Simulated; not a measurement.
# The stack of 1T-BiSeCl under alpha-In2Se3 ferroelectric layer, shifted by two thirds of the diagonal between two gates, part 3 of 3

Aim: screening and gap of the neutral stack of 1T-BiSeCl under alpha-In2Se3 ferroelectric layer, shifted by two thirds of the diagonal between oppositely charged gates.

Plane-wave DFT, PBEsol-D3(BJ), built-in PAW (the session's first sound run).

So far, gap along the path (eV): step 3 (gated layer, displacement field 0, start network) 0.544; step 4 (displacement field 0.543 V/nm) 0.501; step 5 (displacement field 1.09 V/nm) 0.459; step 6 (displacement field 2.17 V/nm) 0.375; step 7 (displacement field 4.34 V/nm) 0.211.

## (8) The series together

This step: plane-wave DFT, PBEsol-D3(BJ), built-in PAW; response to a displacement field between two gates.

The potential behind each gate is read from every run and counted from the uncharged case.

Numbers from this step:

```yaml
electrostatic_distance_between_the_gates: 9.198 Å
geometric_distance_between_the_gates: 22.64 Å
```

Electron's potential behind the upper gate less behind the lower, less the value without field. Table of step of the electron's potential energy between the gates by displacement field D/eps0:

| displacement field D/eps0 (V/nm) | step of the electron's potential energy between the gates (eV) |
| --- | --- |
| 0.00 | 0 |
| 0.54 | 0.501 |
| 1.09 | 1.00 |
| 2.17 | 2.00 |
| 4.34 | 3.99 |

The smaller of the gaps on the path and on the k-mesh, counted as 0 under 0.03 eV. The gap by displacement field D/eps0:

| displacement field D/eps0 (V/nm) | gap (eV) |
| --- | --- |
| 0.00 | 0.544 |
| 0.54 | 0.501 |
| 1.09 | 0.459 |
| 2.17 | 0.375 |
| 4.34 | 0.211 |

By hand: 4.34 V/nm over the 22.64 Å between the sheets would give 9.83 V in vacuum; the run has 3.99 V, as over 9.20 Å.

## (9) A changed input: hamiltonian.xc = "pbe"

This step: plane-wave DFT, PBEsol-D3(BJ), built-in PAW, but for the change named below.

A run with a changed input: it repeats the earlier run at 0.543 V/nm with hamiltonian.xc from pbesol to pbe.

File input.yaml:

```yaml
crystal:
  lattice:
    - [3.9991927425, 0.0, 0.0]
    - [-1.9995963713, 3.4634025097, 0.0]
    - [0.0, 0.0, 55.6424633187]
  atoms:
    - { symbol: Cl, position: [0.6666666667, 0.3333333333, 0.3863955461] }
    - { symbol: Bi, position: [0.0, 0.0, 0.417522627] }
    - { symbol: Se, position: [0.3333333333, 0.6666666667, 0.4464416967] }
    - { symbol: Se, position: [0.6666666667, 0.3333333333, 0.4929524173] }
    - { symbol: In, position: [0.0, 0.0, 0.5153817809] }
    - { symbol: Se, position: [0.0, 0.0, 0.5603157557] }
    - { symbol: In, position: [0.3333333333, 0.6666666667, 0.5898442479] }
    - { symbol: Se, position: [0.6666666667, 0.3333333333, 0.6136044539] }
  periodic: [true, true, false]
  symmetry: { detect: true }
kpoints:
  mp_grid: { grid: [24, 24, 1] }
  band_path:
    path: [[0, 0, 0], [0.5, 0, 0], [0.33333333, 0.33333333, 0], [0, 0, 0]]
    npoints: 16
hamiltonian:
  xc: pbe
  dispersion: d3bj
scf:
  occupations: { method: fermi_dirac, width: 0.02585 }
  convergence: { dr2_threshold: 1.0e-10 }
output:
  forces: true
  eigenvalues: true
  write_potential: true
  write_density: true
  volumetric_format: npy
external_charges:
  - { charge: 0, barrier: 10, axis: 3, height: 37.642, sigma: 0.25 }
  - { charge: -0.004155, axis: 3, height: 39.142, sigma: 0.5 }
  - { charge: 0, barrier: 10, axis: 3, height: 18.0, sigma: 0.25 }
  - { charge: 0.004155, axis: 3, height: 16.5, sigma: 0.5 }
```

On the command line:

```sh
dft run input.yaml --threads 4 --pin off --max-ram 12288MiB --backend cpu --events-out ev --progress --plain --runs-dir out
```

Numbers of over 12 decimals in the logs are rounded to 6 here.

What it wrote:

```text
[...]
Crystal: 8 atoms, lattice volume = 770.693 Å³
Basis set: ecut = 420 eV, 15161 PW (Γ), exchange–correlation on 54×54×750 points (8 copies of the dense FFT grid, shifted against one another)
Bands: 68, of which v1, the nominal top of the filled ones, is band 56 counted from 1 (55 counted from 0)
Symmetry: 6 space group operations
[...]
k-points: 61 of 576 (time reversal used)
[...]
SCF iter   1: F=—  HF=-46556.089395 eV  |F-HF|=—  |Δ(HF+E_count)|=         —  Δρ=1.76e-2  dr2=5.89e0  ethr=3.10e-3  ⟨swp⟩=16.3  Hψ=28267  notcnv=0  defer=12
[...]
SCF iter  22: F=-46554.701511 eV  HF=-46554.701511 eV  |F-HF|=6.62e-10  |Δ(HF+E_count)|=  8.80e-10  Δρ=2.41e-8  dr2=5.61e-12  ethr=1.00e-12  ⟨swp⟩=27.3  Hψ=40487  notcnv=0
SCF 1 converged in 22 iterations: F = -46554.701511 eV  dr2 = 5.61e-12
[...]
SCF converged after 22 iterations
Free energy (F): -46554.701511 eV
[...]
Internal energy: -46554.701511 eV  (E = F + TS)
E sigma→0 (E₀):  -46554.701511 eV
Entropy (-TS):   -0.000000 eV (-0.000 meV/atom)
Fermi energy:    -5.598290 eV
[...]
--- Forces (eV/Å), atoms and charges each counted from 1 ---
  atom   1  Cl     0.00000000     0.00000000    -0.25054540
  atom   2  Bi    -0.00000000     0.00000000    -0.01254980
  atom   3  Se     0.00000000     0.00000000     0.10112906
  atom   4  Se     0.00000000     0.00000000    -0.12713916
  atom   5  In    -0.00000000     0.00000000     0.04245699
  atom   6  Se    -0.00000000     0.00000000    -0.05350148
  atom   7  In     0.00000000     0.00000000     0.02949621
  atom   8  Se     0.00000000     0.00000000     0.26580577
  external charge   1     0.00000000     0.00000000     0.00739948
  external charge   2     0.00000000     0.00000000    -0.00011288
  external charge   3     0.00000000     0.00000000    -0.00255095
  external charge   4     0.00000000     0.00000000     0.00011273
  max |Σ_I F_I| component, the external charges' with the atoms': 5.73e-7 eV/Å
--- Band table (eV; the first three rows and the last of 61) ---
  k-point 0: bands = [... 52 lower, -6.3762, -6.3762, -5.9871, -5.9871, -5.3513, -4.5077, -3.8756, -3.8756, ... 8 higher]
  k-point 1: bands = [... 52 lower, -6.4732, -6.4230, -6.0648, -5.9712, -5.2379, -4.5078, -3.8488, -3.8480, ... 8 higher]
  k-point 2: bands = [... 52 lower, -6.6004, -6.5402, -6.2521, -5.9435, -4.9770, -4.4731, -3.7704, -3.7658, ... 8 higher]
  k-point 60: bands = [... 52 lower, -8.0358, -7.7574, -7.4061, -6.2958, -3.7245, -3.5823, -3.5500, -2.9933, ... 8 higher]
```

It took 4.8 min on 4 threads of Arm Neoverse V1, shared host; peak memory 2.8 GiB.

This step gave:

* gap along the path: 0.5751 eV
* smallest direct gap along the path: 0.6358 eV
* gap, the smaller of path and mesh: 0.5751 eV
* potential beyond the upper barrier and gate, less the barrier, from the Fermi level: 6.178 eV

Electronic bands along the path, in eV, zero at the Fermi level of the run, which the smearing sets inside the gap:

| point | band 53 | band 54 | band 55 | band 56 | band 57 | band 58 | band 59 | band 60 |
| --- | --- | --- | --- | --- | --- | --- | --- | --- |
| Γ | -0.78 | -0.78 | -0.39 | -0.39 | 0.25 | 1.09 | 1.72 | 1.72 |
| halfway | -1.61 | -1.58 | -1.08 | -0.38 | 1.12 | 1.79 | 2.26 | 2.31 |
| M | -2.16 | -1.95 | -1.08 | -0.52 | 0.94 | 1.40 | 1.90 | 2.32 |
| halfway | -2.39 | -1.90 | -1.44 | -0.72 | 1.62 | 1.68 | 2.18 | 2.50 |
| K | -2.44 | -2.16 | -1.81 | -0.70 | 1.87 | 2.02 | 2.05 | 2.60 |
| halfway | -1.67 | -1.37 | -1.03 | -0.83 | 1.61 | 1.95 | 2.01 | 2.48 |
| Γ | -0.78 | -0.78 | -0.39 | -0.39 | 0.25 | 1.09 | 1.72 | 1.72 |

Force by atom:

| atom | x (eV/Å) | y (eV/Å) | z (eV/Å) | size |
| --- | --- | --- | --- | --- |
| Cl1 | 0.000 | 0.000 | -0.251 | 0.251 |
| Bi2 | 0.000 | 0.000 | -0.013 | 0.013 |
| Se3 | 0.000 | 0.000 | 0.101 | 0.101 |
| Se4 | 0.000 | 0.000 | -0.127 | 0.127 |
| In5 | 0.000 | 0.000 | 0.042 | 0.042 |
| Se6 | 0.000 | 0.000 | -0.054 | 0.054 |
| In7 | 0.000 | 0.000 | 0.029 | 0.029 |
| Se8 | 0.000 | 0.000 | 0.266 | 0.266 |

| quantity | this run | earlier run | difference |
| --- | --- | --- | --- |
| gap along the path (eV) | 0.5751 | 0.5014 | 0.074 |
| smallest direct gap along the path (eV) | 0.6358 | 0.5721 | 0.064 |
| potential beyond the upper barrier and gate, less the barrier, from the Fermi level (eV) | 6.178 | 6.233 | -0.055 |

What moves beyond 0.01 in its unit (for the dipole 0.5 % and 5e-5 e·Å): gap along the path (+0.0737 eV), smallest direct gap along the path (+0.0637 eV) and potential beyond the upper barrier and gate, less the barrier, from the Fermi level (-0.055 eV).

## (10) Varying the input

This step: plane-wave DFT, PBEsol-D3(BJ), built-in PAW.

An input spoilt on purpose, to show how the run answers: it repeats the earlier run at 0.543 V/nm with crystal.atoms[6].position to [0.74168181, 0.33333333, 0.61360445], and scf.max_iter set to 50.

Edit input.yaml of step 9 so:

```diff
@@ -12,3 +12,3 @@
     - { symbol: Se, position: [0.0, 0.0, 0.5603157557] }
-    - { symbol: In, position: [0.3333333333, 0.6666666667, 0.5898442479] }
+    - { symbol: In, position: [0.74168181, 0.33333333, 0.61360445] }
     - { symbol: Se, position: [0.6666666667, 0.3333333333, 0.6136044539] }
@@ -22,3 +22,3 @@
 hamiltonian:
-  xc: pbe
+  xc: pbesol
   dispersion: d3bj
@@ -27,2 +27,3 @@
   convergence: { dr2_threshold: 1.0e-10 }
+  max_iter: 50
 output:
```

What it wrote:

```text
Engine: dft, aarch64-unknown-linux-gnu
Pseudopotentials: kind: paw
Pseudopotential: Cl, paw, valence charge 7, recommended cutoff 420 eV (normal), Cl.paw
Pseudopotential: Bi, paw, valence charge 15, recommended cutoff 420 eV (normal), Bi.paw
Pseudopotential: Se, paw, valence charge 16, recommended cutoff 420 eV (normal), Se.paw
Pseudopotential: In, paw, valence charge 13, recommended cutoff 420 eV (normal), In.paw
Functional definition: PBEsol
  exchange = pbesol_x
  correlation = pbesol_c
Crystal: 8 atoms, lattice volume = 770.693 Å³
Basis set: ecut = 420 eV, 15161 PW (Γ), exchange–correlation on 54×54×750 points (8 copies of the dense FFT grid, shifted against one another)
Bands: 68, of which v1, the nominal top of the filled ones, is band 56 counted from 1 (55 counted from 0)
Symmetry: 1 space group operations
Space group: P1 (ITA 1), of the structure as read, at distance tolerance 9.2e-5 Å
k-points: 290 of 576 (time reversal used)
Non-local potential: Cl, projectors of the file, l = 0: 2, l = 1: 2, l = 2: 2
Non-local potential: Bi, projectors of the file, l = 0: 2, l = 1: 2, l = 2: 2, l = 3: 2
Non-local potential: Se, projectors of the file, l = 0: 2, l = 1: 2, l = 2: 3, l = 3: 1
Non-local potential: In, projectors of the file, l = 0: 2, l = 1: 2, l = 2: 2, l = 3: 2
PAW form: soft (Blöchl's): semilocal exchange-correlation on the pseudo side does not see the compensation charge
PAW frozen core: Cl, regenerated for the run's functional, and the local potential with it (the file was generated under x = pbe(κ = 0.804, μ = 0.219515), c = pbe(β = 0.066725))
PAW frozen core: Bi, regenerated for the run's functional, and the local potential with it (the file was generated under x = pbe(κ = 0.804, μ = 0.219515), c = pbe(β = 0.066725))
PAW frozen core: Se, regenerated for the run's functional, and the local potential with it (the file was generated under x = pbe(κ = 0.804, μ = 0.219515), c = pbe(β = 0.066725))
PAW frozen core: In, regenerated for the run's functional, and the local potential with it (the file was generated under x = pbe(κ = 0.804, μ = 0.219515), c = pbe(β = 0.066725))
PAW one-centre angular grid: Cl, 110 points (default); XC on 64 Gauss nodes
PAW one-centre angular grid: Bi, 590 points (default); XC on 64 Gauss nodes
PAW one-centre angular grid: Se, 590 points (default); XC on 64 Gauss nodes
PAW one-centre angular grid: In, 590 points (default); XC on 64 Gauss nodes
Initial density: superposition of atomic densities (neutral atoms: chi_scale 0, normalization atom, screened)
Initial wavefunctions: pseudopotential atomic-orbital guess
Functional: x = pbesol(κ = 0.804, μ = 0.123457), c = pbesol(β = 0.046)
SCF iter   1: F=—  HF=-40360.628208 eV  |F-HF|=—  |Δ(HF+E_count)|=         —  Δρ=6.05e-2  dr2=2.94e1  ethr=3.10e-3  ⟨swp⟩=24.1  Hψ=239403  notcnv=0  defer=96
preconditioner: auto → Resta (q_TF=auto, 1.978 Å⁻¹)  ε∞=1.8  [insulator: Δε(μ)=1.538 eV  Ē_g=11.056 eV  σ=0.026 eV  W_gap=1.00  n_scr=112 (ndim 8)  ℏωp=9.6 eV  f_vac=0.706  D(μ)=0.00/eV (n_scr^D=0)  ε∞_Penn≈1.8  vacuum switching on, ρ_ref=8.9e-3 e/Å³]
SCF iter   2: F=—  HF=-40425.133877 eV  |F-HF|=—  |Δ(HF+E_count)|=    6.45e1  Δρ=2.49e-1  dr2=6.65e3  ethr=3.10e-3  ⟨swp⟩=23.6  Hψ=197045  notcnv=0  defer=1797  recentre
preconditioner: auto → LDOS  [metal: Δε(μ)=0.022 eV  Ē_g=9.815 eV  σ=0.026 eV  W_gap=0.20  n_scr=112 (ndim 8)  ℏωp=9.6 eV  f_vac=0.707  D(μ)=2.43/eV (n_scr^D=12)  β→1.0]
SCF iter   3: F=—  HF=-40361.069080 eV  |F-HF|=—  |Δ(HF+E_count)|=    6.41e1  Δρ=5.26e-2  dr2=2.34e1  ethr=3.10e-3  ⟨swp⟩=11.9  Hψ=120143  notcnv=0  defer=1260
SCF iter   4: F=—  HF=-40364.562673 eV  |F-HF|=—  |Δ(HF+E_count)|=    3.49e0  Δρ=4.41e-2  dr2=1.78e1  ethr=3.10e-3  ⟨swp⟩=8.9  Hψ=71295  notcnv=0  defer=1228
```

Run time: 10 min. Hardware: 4 threads; peak memory 8.3 GiB.

Residual by cycle:

cycle, log10 residual and a bar from the least value:
```
        1        1.5 ###
        2        3.8 ##############################
        3        1.4 #
        4        1.3
```

The run was cut off at its time limit.

After 4 cycles the residual stands at 18.

The fault put into the input: atoms that overlap.

## (11) Results

| Quantity | Value |
| --- | --- |
| gap with uncharged gates | 0.544 eV |
| electrostatic distance between the gates | 9.20 Å |
| geometric distance between the gates | 22.6 Å |
| gap at 4.34 V/nm | 0.211 eV |

In words: The gap goes from 0.54 to 0.21 eV at 4.3 V/nm. The layers screen the field: the voltage is that of a vacuum gap 13.4 Å narrower than the real distance. The gates are charged sheets behind model barriers, not atoms. Gaps are the smaller of those on the path and on the mesh; band edges between these points would make them smaller still. Spin-orbit coupling is left out, which matters for the bands of elements this heavy. With this functional, D3(BJ) tends to leave the relaxed cell short of measured lattice constants, by some per cent.

[Logs are printed without paths, hosts, clocks, repeated set-up lines and the standing remarks that a program may print on its own settings, such as how far it seeks lower states.]

[Hosts, paths, dates, database ids (printed as entryN), source tags and the programs' standing remarks are cut or masked in the printed files.]

[Maps of the electrostatic potential energy from the program leave out the sawtooth potential of an applied field or a dipole correction, so their vacuum need not be flat; planar profiles and work functions include it.]
